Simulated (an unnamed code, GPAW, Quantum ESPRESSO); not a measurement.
# Simulated XPS, UPS and emission spectra of Al2Cu, part 4 of 7

Wanted: projected DOS of Al2Cu, weighted into photoemission and X-ray emission spectra, at several levels of theory.

unnamed code, Quantum ESPRESSO 7.5 and GPAW 26.7.0; DFT, LDA, plane-wave PAW, default files, scalar-relativistic (the session's first sound run).

So far. Step 3 (With PBEsol): Of the bands kept, 5 cross the Fermi level on this path. Step 5 (Quantum ESPRESSO: self-consistent run): The run ends at a pressure of -6.33 GPa, with forces up to 0.12 eV/Å.

### Step 6. Quantum ESPRESSO: denser mesh

Level of this step: DFT, LDA, plane waves, ultrasoft GBRV pseudopotentials, scalar-relativistic (Quantum ESPRESSO).

The levels for the density of states are solved on the fixed potential, without another SCF cycle.

nscf.in reads:

```
&control
  calculation = 'nscf'
  prefix = 'pes'
  outdir = './tmp'
  pseudo_dir = './pp'
  verbosity = 'high'
/
&system
  ibrav = 0
  nat = 6
  ntyp = 2
  ecutwfc = 40.0
  ecutrho = 200.0
  occupations = 'smearing'
  nbnd = 41
  smearing = 'fd'
  degauss = 0.00367
/
&electrons
  conv_thr = 3.6e-08
  mixing_beta = 0.5
  electron_maxstep = 120
  diago_full_acc = .true.
/
ATOMIC_SPECIES
Cu 63.5460 cu_lda_v1.2.uspp.F.UPF
Al 26.9815 al_lda_v1.uspp.F.UPF
CELL_PARAMETERS angstrom
 -3.033500000 3.033500000 2.438500000
 3.033500000 -3.033500000 2.438500000
 3.033500000 3.033500000 -2.438500000
ATOMIC_POSITIONS crystal
Cu 0.250000000 0.250000000 0.000000000
Cu 0.750000000 0.750000000 0.000000000
Al 0.341900000 0.158100000 0.500000000
Al 0.841900000 0.341900000 0.183800000
Al 0.658100000 0.841900000 0.500000000
Al 0.158100000 0.658100000 0.816200000
K_POINTS automatic
14 14 14 0 0 0
```

Command:

```sh
$ OMP_NUM_THREADS=1 mpirun -n 4 pw.x -nk 4 -in nscf.in > nscf.out
```

The log of the run:

```text
[banner, memory and clock lines left out]
Program PWSCF v.7.5 starts

          URL

     Atomic positions and unit cell read from directory:
     ./tmp/pes.save/

     Message from routine setup:
     using ibrav=0 with symmetry is DISCOURAGED, use correct ibrav instead

     G-vector sticks info

     bravais-lattice index     =            0
     lattice parameter (alat)  =       9.3251  a.u.
     unit-cell volume          =     605.7136 (a.u.)^3
     number of atoms/cell      =            6
     number of atomic types    =            2
     number of electrons       =        50.00
     number of Kohn-Sham states=           41
     kinetic-energy cutoff     =      40.0000  Ry
     charge density cutoff     =     200.0000  Ry
     Exchange-correlation= SLA  PZ   NOGX NOGC
                           (   1   1   0   0   0   0   0)

     celldm(1)=   9.325090  celldm(2)=   0.000000  celldm(3)=   0.000000
     celldm(4)=   0.000000  celldm(5)=   0.000000  celldm(6)=   0.000000

     crystal axes: (cart. coord. in units of alat)
               a(1) = (  -0.614738   0.614738   0.494161 )
               a(2) = (   0.614738  -0.614738   0.494161 )
               a(3) = (   0.614738   0.614738  -0.494161 )

     reciprocal axes: (cart. coord. in units 2 pi/alat)
               b(1) = (  0.000000  0.813355  1.011816 )
               b(2) = (  0.813355  0.000000  1.011816 )
               b(3) = (  0.813355  0.813355  0.000000 )

     PseudoPot. # 1 for Cu read from file:
     ./pp/cu_lda_v1.2.uspp.F.UPF
     Pseudo is Ultrasoft + core correction, Zval = 19.0
     Generated by new atomic code, or converted to UPF format
     Using radial grid of  867 points,  6 beta functions with:
                l(1) =   0
                l(2) =   0
                l(3) =   1
                l(4) =   1
                l(5) =   2
                l(6) =   2
     Q(r) pseudized with  8 coefficients,  rinner =    1.150   1.150   1.150
                                                       1.150   1.150

     PseudoPot. # 2 for Al read from file:
     ./pp/al_lda_v1.uspp.F.UPF
     Pseudo is Ultrasoft + core correction, Zval =  3.0
     Generated by new atomic code, or converted to UPF format
     Using radial grid of  893 points,  3 beta functions with:
                l(1) =   0
                l(2) =   1
                l(3) =   2
     Q(r) pseudized with  8 coefficients,  rinner =    0.900   0.900   0.900
                                                       0.900   0.900

     atomic species   valence    mass     pseudopotential
     Cu               19.00    63.54600     Cu( 1.00)
     Al                3.00    26.98150     Al( 1.00)

     16 Sym. Ops., with inversion, found ( 8 have fractional translation)

                                    s                        frac. trans.

      isym =  1     identity

 cryst.   s( 1) = (     1          0          0      )
                  (     0          1          0      )
                  (     0          0          1      )

 cart.    s( 1) = (  1.0000000  0.0000000  0.0000000 )
                  (  0.0000000  1.0000000 -0.0000000 )
                  (  0.0000000  0.0000000  1.0000000 )

      isym =  2     180 deg rotation - cart. axis [0,0,1]

 cryst.   s( 2) = (     0          1          0      )
                  (     1          0          0      )
                  (    -1         -1         -1      )

 cart.    s( 2) = ( -1.0000000 -0.0000000  0.0000000 )
                  ( -0.0000000 -1.0000000 -0.0000000 )
                  ( -0.0000000 -0.0000000  1.0000000 )

      isym =  3     180 deg rotation - cart. axis [0,1,0]

 cryst.   s( 3) = (     0          0          1      )    f =(  0.5000000 )
                  (    -1         -1         -1      )       (  0.5000000 )
                  (     1          0          0      )       (  0.0000000 )

 cart.    s( 3) = ( -1.0000000  0.0000000 -0.0000000 )    f =(  0.0000000 )
                  ( -0.0000000  1.0000000  0.0000000 )       (  0.0000000 )
                  ( -0.0000000  0.0000000 -1.0000000 )       (  0.4941611 )

      isym =  4     180 deg rotation - cart. axis [1,0,0]

 cryst.   s( 4) = (    -1         -1         -1      )    f =(  0.5000000 )
                  (     0          0          1      )       (  0.5000000 )
                  (     0          1          0      )       (  0.0000000 )

 cart.    s( 4) = (  1.0000000 -0.0000000 -0.0000000 )    f =(  0.0000000 )
                  (  0.0000000 -1.0000000  0.0000000 )       (  0.0000000 )
                  ( -0.0000000 -0.0000000 -1.0000000 )       (  0.4941611 )

      isym =  5     180 deg rotation - cart. axis [1,1,0]

 cryst.   s( 5) = (    -1          0          0      )    f =(  0.5000000 )
                  (     0         -1          0      )       (  0.5000000 )
                  (     1          1          1      )       (  0.0000000 )

 cart.    s( 5) = (  0.0000000  1.0000000 -0.0000000 )    f =(  0.0000000 )
                  (  1.0000000  0.0000000  0.0000000 )       (  0.0000000 )
                  (  0.0000000  0.0000000 -1.0000000 )       (  0.4941611 )

      isym =  6     180 deg rotation - cart. axis [1,-1,0]

 cryst.   s( 6) = (     0         -1          0      )    f =(  0.5000000 )
                  (    -1          0          0      )       (  0.5000000 )
                  (     0          0         -1      )       (  0.0000000 )

 cart.    s( 6) = ( -0.0000000 -1.0000000 -0.0000000 )    f =(  0.0000000 )
                  ( -1.0000000 -0.0000000  0.0000000 )       (  0.0000000 )
                  ( -0.0000000 -0.0000000 -1.0000000 )       (  0.4941611 )

      isym =  7      90 deg rotation - cart. axis [0,0,-1]

 cryst.   s( 7) = (     1          1          1      )
                  (     0          0         -1      )
                  (    -1          0          0      )

 cart.    s( 7) = ( -0.0000000  1.0000000  0.0000000 )
                  ( -1.0000000  0.0000000 -0.0000000 )
                  ( -0.0000000  0.0000000  1.0000000 )

      isym =  8      90 deg rotation - cart. axis [0,0,1]

 cryst.   s( 8) = (     0          0         -1      )
                  (     1          1          1      )
                  (     0         -1          0      )

 cart.    s( 8) = (  0.0000000 -1.0000000  0.0000000 )
                  (  1.0000000 -0.0000000 -0.0000000 )
                  (  0.0000000  0.0000000  1.0000000 )

      isym =  9     inversion

 cryst.   s( 9) = (    -1          0          0      )
[...]
cart.    s( 9) = ( -1.0000000 -0.0000000 -0.0000000 )
[...]
isym = 10     inv. 180 deg rotation - cart. axis [0,0,1]

 cryst.   s(10) = (     0         -1          0      )
[...]
6.3702   6.6237   6.6237   6.9055   6.9055   7.8178   8.4631   8.6661
     8.6661   9.0457   9.3546   9.9351  11.2260  11.2260  11.4549  15.0022
    15.0022  15.6135  15.8993  21.4231  22.4027  22.5588  22.5588  22.6072
    22.9868

     occupation numbers
     1.0000   1.0000   1.0000   1.0000   1.0000   1.0000   1.0000   1.0000
     1.0000   1.0000   1.0000   1.0000   1.0000   1.0000   1.0000   1.0000
     1.0000   1.0000   1.0000   1.0000   1.0000   1.0000   1.0000   1.0000
     1.0000   1.0000   0.9999   0.0765   0.0000   0.0000   0.0000   0.0000
     0.0000   0.0000   0.0000   0.0000   0.0000   0.0000   0.0000   0.0000
     0.0000

          k = 0.0581 0.0581 0.0000 (  2591 PWs)   bands (ev):

  -103.0086-102.9992 -60.8504 -60.8504 -60.8441 -60.8413 -60.8413 -60.7459
    -0.8750   4.4598   4.6979   4.7033   4.7259   5.6078   5.7770   6.0576
     6.3269   6.4811   6.6233   6.6237   6.9655   8.1406   8.3569   8.4868
     8.7144   9.1253   9.4825  10.1819  11.3506  11.3897  11.5426  14.3011
    14.4127  16.3666  16.5753  21.2343  21.5307  21.9648  22.7546  22.7841
    23.0141

     occupation numbers
     1.0000   1.0000   1.0000   1.0000   1.0000   1.0000   1.0000   1.0000
     1.0000   1.0000   1.0000   1.0000   1.0000   1.0000   1.0000   1.0000
     1.0000   1.0000   1.0000   1.0000   1.0000   1.0000   1.0000   1.0000
[...]
0.0000

          k = 0.1162 0.1162 0.0000 (  2599 PWs)   bands (ev):

  -103.0086-102.9992 -60.8504 -60.8504 -60.8441 -60.8413 -60.8413 -60.7459
[...]
22.6265

     occupation numbers
[...]
0.0000

          k = 0.1743 0.1743 0.0000 (  2600 PWs)   bands (ev):

  -103.0086-102.9992 -60.8504 -60.8504 -60.8441 -60.8413 -60.8413 -60.7459
[...]
22.3813

     occupation numbers
[...]
0.0000

          k = 0.2324 0.2324 0.0000 (  2590 PWs)   bands (ev):

  -103.0086-102.9992 -60.8504 -60.8504 -60.8441 -60.8413 -60.8413 -60.7459
[...]
22.2569

     occupation numbers
[...]
0.0000

          k = 0.2905 0.2905 0.0000 (  2594 PWs)   bands (ev):

  -103.0086-102.9992 -60.8504 -60.8504 -60.8441 -60.8413 -60.8413 -60.7459
[...]
21.9003

     occupation numbers
[...]
0.0000

          k = 0.3486 0.3486 0.0000 (  2592 PWs)   bands (ev):

  -103.0086-102.9992 -60.8504 -60.8504 -60.8441 -60.8413 -60.8413 -60.7459
[...]
22.6422

     occupation numbers
[...]
0.0000

          k =-0.4067-0.4067 0.0000 (  2584 PWs)   bands (ev):

  -103.0086-102.9992 -60.8504 -60.8504 -60.8441 -60.8413 -60.8413 -60.7459
[...]
23.1507

     occupation numbers
[...]
0.0000

          k = 0.0581 0.0000 0.0723 (  2595 PWs)   bands (ev):

  -103.0085-102.9993 -60.8502 -60.8502 -60.8429 -60.8414 -60.8414 -60.7471
[...]
occupation numbers
[...]
k = 0.1162 0.0581 0.0723 (  2601 PWs)   bands (ev):

  -103.0085-102.9993 -60.8502 -60.8502 -60.8429 -60.8414 -60.8414 -60.7471
[...]
occupation numbers
[...]
k = 0.1743 0.1162 0.0723 (  2599 PWs)   bands (ev):

  -103.0085-102.9993 -60.8502 -60.8502 -60.8429 -60.8414 -60.8414 -60.7471
[...]
occupation numbers
[...]
k = 0.2324 0.1743 0.0723 (  2594 PWs)   bands (ev):

  -103.0085-102.9993 -60.8503 -60.8502 -60.8429 -60.8414 -60.8414 -60.7471
[...]
occupation numbers
[...]
k = 0.2905 0.2324 0.0723 (  2592 PWs)   bands (ev):

  -103.0085-102.9993 -60.8503 -60.8502 -60.8429 -60.8414 -60.8414 -60.7471
[...]
occupation numbers
[...]
k = 0.3486 0.2905 0.0723 (  2585 PWs)   bands (ev):

  -103.0085-102.9993 -60.8503 -60.8502 -60.8429 -60.8415 -60.8414 -60.7471
[...]
occupation numbers
[...]
k = 0.4067 0.3486 0.0723 (  2586 PWs)   bands (ev):

  -103.0085-102.9993 -60.8503 -60.8502 -60.8429 -60.8415 -60.8414 -60.7471
[...]
occupation numbers
[...]
k = 0.1162 0.0000 0.1445 (  2590 PWs)   bands (ev):

  -103.0081-102.9996 -60.8499 -60.8499 -60.8418 -60.8418 -60.8392 -60.7507
[...]
occupation numbers
[...]
k = 0.1743 0.0581 0.1445 (  2597 PWs)   bands (ev):

[...]
k = 0.0581-0.0581 0.1445 (  2593 PWs)   bands (ev):

[...]
k = 0.0581-0.1162 0.2168 (  2598 PWs)   bands (ev):

[...]
k = 0.0581-0.1743 0.2891 (  2606 PWs)   bands (ev):

[...]
k = 0.1162-0.1162 0.2891 (  2600 PWs)   bands (ev):

[...]
k = 0.0581-0.2324 0.3614 (  2601 PWs)   bands (ev):

[...]
k = 0.1162-0.1743 0.3614 (  2595 PWs)   bands (ev):

[...]
[... cut ...]
[...]
k =-0.5229-0.3486-0.0723 (  2587 PWs)   bands (ev):

[...]
k =-0.4648-0.3486 0.0000 (  2586 PWs)   bands (ev):

[...]
k = 0.4067 0.4067 0.2891 (  2582 PWs)   bands (ev):

[...]
k =-0.0000-0.0000 0.2891 (  2605 PWs)   bands (ev):

[...]
k = 0.2905 0.2324 0.3614 (  2584 PWs)   bands (ev):

[...]
k = 0.3486 0.2905 0.3614 (  2586 PWs)   bands (ev):

[...]
k = 0.4067 0.3486 0.3614 (  2584 PWs)   bands (ev):

  -103.0059-103.0018 -60.8478 -60.8478 -60.8439 -60.8439 -60.8163 -60.7737
[...]
occupation numbers
[...]
k =-0.0000-0.0581 0.3614 (  2607 PWs)   bands (ev):

  -103.0059-103.0018 -60.8478 -60.8478 -60.8439 -60.8439 -60.8164 -60.7737
[...]
occupation numbers
[...]
k = 0.3486 0.2324 0.4336 (  2578 PWs)   bands (ev):

  -103.0049-103.0028 -60.8469 -60.8468 -60.8448 -60.8448 -60.8060 -60.7841
[...]
occupation numbers
[...]
k = 0.4067 0.2905 0.4336 (  2585 PWs)   bands (ev):

  -103.0049-103.0028 -60.8469 -60.8468 -60.8448 -60.8448 -60.8060 -60.7841
[...]
occupation numbers
[...]
0.0000

          k = 0.4648 0.3486 0.4336 (  2584 PWs)   bands (ev):

  -103.0049-103.0028 -60.8469 -60.8468 -60.8449 -60.8448 -60.8060 -60.7841
[...]
21.4504

     occupation numbers
[...]
0.0000

          k = 0.0000-0.1162 0.4336 (  2602 PWs)   bands (ev):

  -103.0049-103.0028 -60.8468 -60.8468 -60.8448 -60.8448 -60.8060 -60.7841
[...]
20.6343

     occupation numbers
[...]
0.0000

          k = 0.0581-0.0581 0.4336 (  2608 PWs)   bands (ev):

  -103.0049-103.0028 -60.8468 -60.8468 -60.8449 -60.8448 -60.8060 -60.7841
[...]
20.7970

     occupation numbers
[...]
0.0000

          k = 0.4067 0.2324 0.5059 (  2588 PWs)   bands (ev):

  -103.0039-103.0039 -60.8459 -60.8459 -60.8458 -60.8458 -60.7951 -60.7951
     1.9330   1.9330   3.4486   3.4486   5.4937   5.4937   5.6350   5.6350
     5.6809   5.6809   5.8432   5.8432   6.2329   6.2329   8.8956   8.8956
    10.2242  10.2242  12.3529  12.3529  13.6667  13.6667  14.7330  14.7330
    16.0284  16.0284  16.6527  16.6527  20.0143  20.0143  20.8786  20.8786
    21.7210

     occupation numbers
     1.0000   1.0000   1.0000   1.0000   1.0000   1.0000   1.0000   1.0000
     1.0000   1.0000   1.0000   1.0000   1.0000   1.0000   1.0000   1.0000
     1.0000   1.0000   1.0000   1.0000   1.0000   1.0000   1.0000   1.0000
     0.0003   0.0003   0.0000   0.0000   0.0000   0.0000   0.0000   0.0000
     0.0000   0.0000   0.0000   0.0000   0.0000   0.0000   0.0000
```

This step gave:

- Fermi energy: 9.811 eV

[end of part 4 of 7]

[Logs are printed without paths, hosts, clocks, repeated set-up lines and the standing remarks that a program may print on its own settings, such as how far it seeks lower states.]

[Hosts, paths, dates, database ids (printed as entryN), source tags and the programs' standing remarks are cut or masked in the printed files.]

[Maps of the electrostatic potential energy from the unnamed code leave out the sawtooth potential of an applied field or a dipole correction, so their vacuum need not be flat; work functions include it.]

[Peak lists hold at most the 14 tallest peaks of each spectrum; further lines can be left out.]
